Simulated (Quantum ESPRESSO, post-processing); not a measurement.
# black phosphorene, 1 layer: a series in the share of short-range exact exchange, part 2 of 2

Wanted: a table for black phosphorene, 1 layer against the share of short-range exact exchange, and what can be fitted to it.

Quantum ESPRESSO 7.5; plane-wave DFT, PBE, SG15 norm-conserving pseudopotentials.

So far. Step 2 (Variable-cell relaxation of the reference):  The last row is no step: it is a fresh SCF in the final cell with a new plane-wave basis, -0 meV from the row before.

## Step 3: Ground state, 0

The self-consistent run of this member.

Level of this step: plane-wave DFT, PBE, SG15 norm-conserving pseudopotentials (Quantum ESPRESSO 7.5).

Input file m0.scf.in:

```
&control
  prefix = 'm0.scf'
  outdir = './out'
  pseudo_dir = './pseudo'
  calculation = 'scf'
  tprnfor = .true.
/
&system
  ibrav = 0
  nat = 4
  ntyp = 1
  ecutwfc = 60
  ecutrho = 240
  occupations = 'fixed'
  nbnd = 13
/
&electrons
  conv_thr = 1e-08
  mixing_beta = 0.6
  electron_maxstep = 120
/
ATOMIC_SPECIES
  P   30.9738  P_ONCV_PBE-1.2.upf
CELL_PARAMETERS angstrom
  4.62018902700000 0.00000000000000 0.00000000000000
  0.00000000000000 3.30198361900000 0.00000000000000
  0.00000000000000 0.00000000000000 17.24000000000000
ATOMIC_POSITIONS crystal
  P   0.088893265800 0.000000000000 0.438883205000
  P   0.411421231900 0.500000000000 0.438887882100
  P   0.588578768100 0.500000000000 0.561112117900
  P   0.911106734200 0.000000000000 0.561116795000
K_POINTS automatic
  6 8 1 0 0 0
```

On the command line:

```console
$ OMP_NUM_THREADS=1 mpirun -n 4 pw.x -nk 2 -in m0.scf.in > m0.scf.out
```

The log of the run:

```text
[banner, memory and clock lines left out]
Program PWSCF v.7.5 starts
[citation notice left out]

[...]
Message from routine setup:
[...]
bravais-lattice index     =            0
     lattice parameter (alat)  =       8.7309  a.u.
     unit-cell volume          =    1774.8781 (a.u.)^3
     number of atoms/cell      =            4
     number of atomic types    =            1
     number of electrons       =        20.00
     number of Kohn-Sham states=           13
     kinetic-energy cutoff     =      60.0000  Ry
     charge density cutoff     =     240.0000  Ry
     scf convergence threshold =      1.0E-08
     mixing beta               =       0.6000
     number of iterations used =            8  plain     mixing
     Exchange-correlation= PBE
                           (   1   4   3   4   0   0   0)

[...]
PseudoPot. # 1 for P  read from file:
     ./pseudo/P_ONCV_PBE-1.2.upf
     Pseudo is Norm-conserving, Zval =  5.0
     Generated using ONCVPSP code by D. R. Hamann
     Using radial grid of  602 points,  4 beta functions with:
                l(1) =   0
                l(2) =   0
                l(3) =   1
                l(4) =   1

     atomic species   valence    mass     pseudopotential
     P                 5.00    30.97380     P ( 1.00)

      4 Sym. Ops., with inversion, found

[...]
number of k points=    20
[...]
Dense  grid:   111557 G-vectors     FFT dimensions: (  45,  32, 162)

     Initial potential from superposition of free atoms

     starting charge      19.9103, renormalised to      20.0000

     negative rho (up, down):  2.229E-04 0.000E+00
     Starting wfcs are random

     per-process dynamical memory:    43.5 Mb

     Self-consistent Calculation

     iteration #  1     ecut=    60.00 Ry     beta= 0.60
     Davidson diagonalization with overlap
     ethr =  1.00E-02,  avg # of iterations = 10.8

     Threshold (ethr) on eigenvalues was too large:
     Diagonalizing with lowered threshold

     Davidson diagonalization with overlap
     ethr =  2.71E-04,  avg # of iterations =  4.8

     negative rho (up, down):  1.120E-05 0.000E+00

     total energy              =     -52.76308671 Ry
     estimated scf accuracy    <       0.05929541 Ry

     iteration #  2     ecut=    60.00 Ry     beta= 0.60
[...]
negative rho (up, down):  1.226E-07 0.000E+00

[...]
total energy              =     -52.76462508 Ry
     estimated scf accuracy    <       0.00658135 Ry

     iteration #  3     ecut=    60.00 Ry     beta= 0.60
[...]
total energy              =     -52.76525886 Ry
     estimated scf accuracy    <       0.00013658 Ry

     iteration #  4     ecut=    60.00 Ry     beta= 0.60
[...]
total energy              =     -52.76533616 Ry
     estimated scf accuracy    <       0.00003276 Ry

     iteration #  5     ecut=    60.00 Ry     beta= 0.60
[...]
total energy              =     -52.76534382 Ry
     estimated scf accuracy    <       0.00000101 Ry

     iteration #  6     ecut=    60.00 Ry     beta= 0.60
[...]
total energy              =     -52.76534415 Ry
     estimated scf accuracy    <       0.00000012 Ry

     iteration #  7     ecut=    60.00 Ry     beta= 0.60
[...]
End of self-consistent calculation

          k = 0.0000 0.0000 0.0000 ( 13943 PWs)   bands (ev):

   -16.4797 -14.0197 -10.6998  -7.1826  -6.2388  -6.0121  -4.8493  -3.2712
    -3.1835  -1.5344  -0.6328   0.1108   1.1315

          k = 0.0000 0.1749 0.0000 ( 13931 PWs)   bands (ev):

   -16.2945 -13.8260 -10.7831  -7.0437  -6.4371  -5.8494  -5.7620  -4.1515
    -3.1183  -1.5864  -0.4602   0.8829   1.5455

[...]
highest occupied, lowest unoccupied level (ev):    -1.5344   -0.6328

!    total energy              =     -52.76534419 Ry
     estimated scf accuracy    <          9.0E-09 Ry

     The total energy is the sum of the following terms:
     one-electron contribution =    -280.38916508 Ry
     hartree contribution      =     143.26021293 Ry
     xc contribution           =     -13.37969940 Ry
     ewald contribution        =      97.74330736 Ry

     convergence has been achieved in   7 iterations

     Forces acting on atoms (cartesian axes, Ry/au):

     atom    1 type  1   force =    -0.00113801    0.00000000   -0.00044099
     atom    2 type  1   force =     0.00081883    0.00000000   -0.00048472
     atom    3 type  1   force =    -0.00081883    0.00000000    0.00048472
     atom    4 type  1   force =     0.00113801    0.00000000    0.00044099

     Total force =     0.002189     Total SCF correction =     0.000162

[...]
```

Wall time 24 s (4 MPI ranks of Intel Xeon Platinum 8259CL at 2.50GHz (Skylake/Cascade Lake), shared host); peak memory 0.4 GiB; 96 s of CPU time.

Read from the output:

| Property | Result |
| --- | --- |
| free energy | -717.9091 eV |
| valence top, on the run's zero | -1.534 eV |
| conduction bottom, on the run's zero | -0.6328 eV |
| gap by band count | 0.9016 eV |

## Step 4: Electrostatic potential, 0

plot_num = 11 writes the bare and Hartree potential, from which vacuum levels or, in a crystal, the mean potential are read.

Input file m0.pot.in:

```
&inputpp
  prefix = 'm0.scf'
  outdir = './out'
  filplot = 'm0.pot.dat'
  plot_num = 11
/
```

On the command line:

```console
$ OMP_NUM_THREADS=1 mpirun -n 4 pp.x -in m0.pot.in > m0.pot.out
```

The log of the run:

```text
[banner, memory and clock lines left out]
Program POST-PROC v.7.5 starts

          URL

     ./out/m0.scf.save/

     IMPORTANT: XC functional enforced from input :
     Exchange-correlation= PBE
                           (   1   4   3   4   0   0   0)
     Any further DFT definition will be discarded
     Please, verify this is what you really want

     Calling punch_plot, plot_num =  11
     Writing data to file  m0.pot.dat
     Message from routine chdens:
     namelist plot not found or invalid, exiting
```

The job ended after 1.5 s (4 MPI ranks; peak memory 0.08 GiB).

This step gave:

| Property | Result |
| --- | --- |
| potential in the middle of the vacuum, over the valence top | 5.040 eV |

Electrostatic potential energy of an electron; zero at the highest filled level of the SCF mesh. Table of potential energy, planar mean by z:

```csv
z (Å),"potential energy, planar mean (eV)"
0.0,5.04
0.5,5.04
1.0,5.04
1.5,5.04
2.0,5.04
2.5,5.04
3.0,5.04
3.5,5.04
4.0,5.04
4.5,5.03
5.0,5.01
5.5,4.92
6.0,4.49
6.5,2.61
7.0,-4.89
7.5,-25.5
8.0,-10.0
8.5,-0.589
9.0,-3.64
9.5,-22.4
10.0,-14.2
10.5,0.146
11.0,3.91
11.5,4.79
12.0,4.98
12.5,5.03
13.0,5.04
13.5,5.04
14.0,5.04
14.5,5.04
15.0,5.04
15.5,5.04
16.0,5.04
16.5,5.04
17.0,5.04
```

## Step 5: SCF with pw.x, 0.1

Level of this step: plane-wave DFT, screened hybrid with 0.1 exact exchange, SG15 norm-conserving pseudopotentials (Quantum ESPRESSO 7.5). input_dft overrides the functional of the files.

m1.scf.in, as its differences from the input of step 3:

```diff
@@ -1,3 +1,3 @@
 &control
-  prefix = 'm0.scf'
+  prefix = 'm1.scf'
   outdir = './out'
@@ -15,2 +15,8 @@
   nbnd = 13
+  input_dft = 'hse'
+  exx_fraction = 0.1
+  nqx1 = 3
+  nqx2 = 4
+  nqx3 = 1
+  ecutfock = 60
 /
```

On the command line:

```console
$ OMP_NUM_THREADS=1 mpirun -n 4 pw.x -nk 2 -in m1.scf.in > m1.scf.out
```

The log of the run:

```text
[banner, memory and clock lines left out]
Program PWSCF v.7.5 starts
[...]
Message from routine setup:
[...]
number of electrons       =        20.00
     number of Kohn-Sham states=           13
     kinetic-energy cutoff     =      60.0000  Ry
     charge density cutoff     =     240.0000  Ry
[...]
number of k points=    20
[...]
Dense  grid:   111557 G-vectors     FFT dimensions: (  45,  32, 162)
[...]
negative rho (up, down):  2.229E-04 0.000E+00
     Starting wfcs are random
[...]
negative rho (up, down):  1.120E-05 0.000E+00
[...]
estimated scf accuracy    <       0.05929541 Ry
[...]
negative rho (up, down):  1.226E-07 0.000E+00
[...]
estimated scf accuracy    <       0.00658135 Ry
[...]
estimated scf accuracy    <       0.00013658 Ry
[...]
estimated scf accuracy    <       0.00003276 Ry
[...]
estimated scf accuracy    <       0.00000101 Ry
[...]
estimated scf accuracy    <       0.00000012 Ry
[...]
highest occupied, lowest unoccupied level (ev):    -1.5344   -0.6328
!    total energy              =     -52.76534419 Ry
     estimated scf accuracy    <          9.0E-09 Ry
     convergence has been achieved in   7 iterations
[...]
estimated scf accuracy    <       0.00013272 Ry
[...]
estimated scf accuracy    <       0.00002157 Ry
[...]
estimated scf accuracy    <       0.00000227 Ry
[...]
estimated scf accuracy    <       0.00000013 Ry
[...]
estimated scf accuracy    <       0.00000002 Ry
[...]
estimated scf accuracy    <       0.00000001 Ry
[...]
highest occupied, lowest unoccupied level (ev):    -1.7029   -0.5412
!    total energy              =     -52.75578637 Ry
     estimated scf accuracy    <          5.7E-11 Ry
     convergence has been achieved in   7 iterations
[...]
estimated scf accuracy    <       0.00000110 Ry
[...]
estimated scf accuracy    <       0.00000014 Ry
[...]
estimated scf accuracy    <       0.00000002 Ry
[...]
highest occupied, lowest unoccupied level (ev):    -1.7081   -0.5373
!    total energy              =     -52.75584096 Ry
     estimated scf accuracy    <          4.9E-10 Ry
     convergence has been achieved in   4 iterations
[...]
estimated scf accuracy    <       0.00000001 Ry
[...]
highest occupied, lowest unoccupied level (ev):    -1.7086   -0.5370
!    total energy              =     -52.75584151 Ry
     estimated scf accuracy    <          1.1E-09 Ry
     convergence has been achieved in   2 iterations
[...]
!!   total energy              =     -52.75584152 Ry
[...]
Total force =     0.008696     Total SCF correction =     0.000007
[...]
```

Run time: 2.6 min. Hardware: 4 MPI ranks; peak memory 1.2 GiB; 10 min of CPU time.

This step gave:

```
free energy                          : -717.7798 eV
valence top, on the run's zero       : -1.709 eV
conduction bottom, on the run's zero : -0.5370 eV
gap by band count                    : 1.172 eV
```

## Step 6: SCF with pw.x, 0.3

Level of this step: plane-wave DFT, screened hybrid with 0.3 exact exchange, SG15 norm-conserving pseudopotentials (Quantum ESPRESSO 7.5). input_dft overrides the functional of the files.

m5.scf.in, as its differences from the input of step 5:

```diff
@@ -1,3 +1,3 @@
 &control
-  prefix = 'm1.scf'
+  prefix = 'm5.scf'
   outdir = './out'
@@ -16,3 +16,3 @@
   input_dft = 'hse'
-  exx_fraction = 0.1
+  exx_fraction = 0.3
   nqx1 = 3
```

On the command line:

```console
$ OMP_NUM_THREADS=1 mpirun -n 4 pw.x -nk 2 -in m5.scf.in > m5.scf.out
```

The log of the run:

```text
[banner, memory and clock lines left out]
Program PWSCF v.7.5 starts
[...]
Message from routine setup:
[...]
number of electrons       =        20.00
     number of Kohn-Sham states=           13
     kinetic-energy cutoff     =      60.0000  Ry
     charge density cutoff     =     240.0000  Ry
[...]
number of k points=    20
[...]
Dense  grid:   111557 G-vectors     FFT dimensions: (  45,  32, 162)
[...]
negative rho (up, down):  2.229E-04 0.000E+00
     Starting wfcs are random
[...]
negative rho (up, down):  1.120E-05 0.000E+00
[...]
estimated scf accuracy    <       0.05929541 Ry
[...]
negative rho (up, down):  1.226E-07 0.000E+00
[...]
estimated scf accuracy    <       0.00658135 Ry
[...]
estimated scf accuracy    <       0.00013658 Ry
[...]
estimated scf accuracy    <       0.00003276 Ry
[...]
estimated scf accuracy    <       0.00000101 Ry
[...]
estimated scf accuracy    <       0.00000012 Ry
[...]
highest occupied, lowest unoccupied level (ev):    -1.5344   -0.6328
!    total energy              =     -52.76534419 Ry
     estimated scf accuracy    <          9.0E-09 Ry
     convergence has been achieved in   7 iterations
[...]
estimated scf accuracy    <       0.00086231 Ry
[...]
estimated scf accuracy    <       0.00010549 Ry
[...]
estimated scf accuracy    <       0.00001097 Ry
[...]
estimated scf accuracy    <       0.00000041 Ry
[...]
estimated scf accuracy    <       0.00000012 Ry
[...]
estimated scf accuracy    <       0.00000002 Ry
[...]
highest occupied, lowest unoccupied level (ev):    -2.0372   -0.3612
!    total energy              =     -52.74036575 Ry
     estimated scf accuracy    <          4.7E-10 Ry
     convergence has been achieved in   7 iterations
[...]
estimated scf accuracy    <       0.00003973 Ry
[...]
estimated scf accuracy    <       0.00000409 Ry
[...]
estimated scf accuracy    <       0.00000053 Ry
[...]
highest occupied, lowest unoccupied level (ev):    -2.0754   -0.3326
!    total energy              =     -52.74150396 Ry
     estimated scf accuracy    <          7.8E-09 Ry
     convergence has been achieved in   4 iterations
[...]
estimated scf accuracy    <       0.00000293 Ry
[...]
estimated scf accuracy    <       0.00000025 Ry
[...]
estimated scf accuracy    <       0.00000003 Ry
[...]
highest occupied, lowest unoccupied level (ev):    -2.0831   -0.3272
!    total energy              =     -52.74156692 Ry
     estimated scf accuracy    <          5.1E-10 Ry
     convergence has been achieved in   4 iterations
[...]
estimated scf accuracy    <       0.00000023 Ry
[...]
estimated scf accuracy    <       0.00000002 Ry
[...]
highest occupied, lowest unoccupied level (ev):    -2.0849   -0.3258
!    total energy              =     -52.74157135 Ry
     estimated scf accuracy    <          2.1E-09 Ry
     convergence has been achieved in   3 iterations
[...]
estimated scf accuracy    <       0.00000002 Ry
[...]
highest occupied, lowest unoccupied level (ev):    -2.0855   -0.3256
!    total energy              =     -52.74157171 Ry
     estimated scf accuracy    <          1.1E-09 Ry
     convergence has been achieved in   2 iterations
[...]
highest occupied, lowest unoccupied level (ev):    -2.0857   -0.3256
!    total energy              =     -52.74157175 Ry
     estimated scf accuracy    <          8.4E-10 Ry
     convergence has been achieved in   1 iterations
[...]
!!   total energy              =     -52.74157176 Ry
[...]
Total force =     0.029551     Total SCF correction =     0.000015
[...]
```

It took 4.5 min on 4 MPI ranks; peak memory 1.2 GiB.

This step gave:

* free energy: -717.5856 eV
* valence top, on the run's zero: -2.086 eV
* conduction bottom, on the run's zero: -0.3256 eV
* gap by band count: 1.760 eV

## Step 7: SCF with pw.x, 0.4

Level of this step: plane-wave DFT, screened hybrid with 0.4 exact exchange, SG15 norm-conserving pseudopotentials (Quantum ESPRESSO 7.5). input_dft overrides the functional of the files.

m6.scf.in, as its differences from the input of step 6:

```diff
@@ -1,3 +1,3 @@
 &control
-  prefix = 'm5.scf'
+  prefix = 'm6.scf'
   outdir = './out'
@@ -16,3 +16,3 @@
   input_dft = 'hse'
-  exx_fraction = 0.3
+  exx_fraction = 0.4
   nqx1 = 3
```

On the command line:

```console
$ OMP_NUM_THREADS=1 mpirun -n 4 pw.x -nk 2 -in m6.scf.in > m6.scf.out
```

The log of the run:

```text
[banner, memory and clock lines left out]
Program PWSCF v.7.5 starts
[...]
Message from routine setup:
[...]
number of electrons       =        20.00
     number of Kohn-Sham states=           13
     kinetic-energy cutoff     =      60.0000  Ry
     charge density cutoff     =     240.0000  Ry
[...]
number of k points=    20
[...]
Dense  grid:   111557 G-vectors     FFT dimensions: (  45,  32, 162)
[...]
negative rho (up, down):  2.229E-04 0.000E+00
     Starting wfcs are random
[...]
negative rho (up, down):  1.120E-05 0.000E+00
[...]
estimated scf accuracy    <       0.05929541 Ry
[...]
negative rho (up, down):  1.226E-07 0.000E+00
[...]
estimated scf accuracy    <       0.00658135 Ry
[...]
estimated scf accuracy    <       0.00013658 Ry
[...]
estimated scf accuracy    <       0.00003276 Ry
[...]
estimated scf accuracy    <       0.00000101 Ry
[...]
estimated scf accuracy    <       0.00000012 Ry
[...]
highest occupied, lowest unoccupied level (ev):    -1.5344   -0.6328
!    total energy              =     -52.76534419 Ry
     estimated scf accuracy    <          9.0E-09 Ry
     convergence has been achieved in   7 iterations
[...]
estimated scf accuracy    <       0.00133883 Ry
[...]
estimated scf accuracy    <       0.00014507 Ry
[...]
estimated scf accuracy    <       0.00001454 Ry
[...]
estimated scf accuracy    <       0.00000043 Ry
[...]
estimated scf accuracy    <       0.00000010 Ry
[...]
estimated scf accuracy    <       0.00000001 Ry
[...]
highest occupied, lowest unoccupied level (ev):    -2.2034   -0.2725
!    total energy              =     -52.73407263 Ry
     estimated scf accuracy    <          1.4E-10 Ry
     convergence has been achieved in   7 iterations
[...]
estimated scf accuracy    <       0.00008905 Ry
[...]
estimated scf accuracy    <       0.00000840 Ry
[...]
estimated scf accuracy    <       0.00000095 Ry
[...]
estimated scf accuracy    <       0.00000001 Ry
[...]
highest occupied, lowest unoccupied level (ev):    -2.2658   -0.2260
!    total energy              =     -52.73646510 Ry
     estimated scf accuracy    <          2.9E-09 Ry
     convergence has been achieved in   5 iterations
[...]
estimated scf accuracy    <       0.00001022 Ry
[...]
estimated scf accuracy    <       0.00000086 Ry
[...]
estimated scf accuracy    <       0.00000010 Ry
[...]
highest occupied, lowest unoccupied level (ev):    -2.2808   -0.2152
!    total energy              =     -52.73665707 Ry
     estimated scf accuracy    <          1.4E-09 Ry
     convergence has been achieved in   4 iterations
[...]
estimated scf accuracy    <       0.00000115 Ry
[...]
estimated scf accuracy    <       0.00000009 Ry
[...]
highest occupied, lowest unoccupied level (ev):    -2.2852   -0.2121
!    total energy              =     -52.73667662 Ry
     estimated scf accuracy    <          8.6E-09 Ry
     convergence has been achieved in   3 iterations
[...]
estimated scf accuracy    <       0.00000012 Ry
[...]
highest occupied, lowest unoccupied level (ev):    -2.2869   -0.2114
!    total energy              =     -52.73667882 Ry
     estimated scf accuracy    <          7.1E-09 Ry
     convergence has been achieved in   2 iterations
[...]
highest occupied, lowest unoccupied level (ev):    -2.2873   -0.2111
!    total energy              =     -52.73667910 Ry
     estimated scf accuracy    <          9.8E-09 Ry
     convergence has been achieved in   1 iterations
[...]
highest occupied, lowest unoccupied level (ev):    -2.2875   -0.2111
!    total energy              =     -52.73667914 Ry
     estimated scf accuracy    <          6.4E-10 Ry
     convergence has been achieved in   1 iterations
[...]
!!   total energy              =     -52.73667915 Ry
[...]
Total force =     0.039790     Total SCF correction =     0.000051
[...]
```

The job ended after 5 min (4 MPI ranks; peak memory 1.2 GiB).

Numbers from this step:

| Quantity | Value |
| --- | --- |
| free energy | -717.5191 eV |
| valence top, on the run's zero | -2.287 eV |
| conduction bottom, on the run's zero | -0.2111 eV |
| gap by band count | 2.076 eV |

## Step 8: The series side by side

The series in one table:

```csv
"the share of short-range exact exchange (0.25 is HSE06, 0 is PBE)",gap on the mesh (eV),vacuum level over the valence top (eV)
0,0.9016,5.04
0.1,1.172,5.22
0.15,1.313,5.314
0.2,1.458,5.409
0.25,1.607,5.507
0.3,1.76,5.607
0.4,2.076,5.814
```

## Step 9: The arithmetic

A line through all members has gap = 0.882 + 2.938 α eV and misses single members by up to 0.020 eV; a gap of 1.40 eV, 0.5 above the first member's, would need α = (1.40 − 0.882)/2.938 = 0.18.

## Step 10: What came out

* gap at a share of 0.25 (HSE06): 1.61 eV
* gap on the mesh, at 0 and at 0.4: 0.90, 2.08 eV
* vacuum level over the valence top, at 0 and at 0.4: 5.04, 5.81 eV

In words: The series holds 7 members; gap at a share of 0.25 (HSE06): 1.61 eV. From 0 to 0.4 the gap on the mesh rises from 0.90 to 2.08 eV. From 0 to 0.4 the vacuum level over the valence top rises from 5.04 to 5.81 eV. The valence top sinks by 1.93 eV and the gap opens by 2.94 eV per unit share, so the valence top carries 66 % of the opening. Gaps are those of the mesh; no spin-orbit coupling; the q mesh was not tested; the geometry stays that of PBE.

[Logs are printed without paths, hosts, clocks, repeated set-up lines and the standing remarks that a program may print on its own settings, such as how far it seeks lower states.]

[Hosts, paths, dates, database ids (printed as entryN), source tags and the programs' standing remarks are cut or masked in the printed files.]

[Maps of the electrostatic potential energy from the unnamed code leave out the sawtooth potential of an applied field or a dipole correction, so their vacuum need not be flat; planar profiles and work functions include it.]
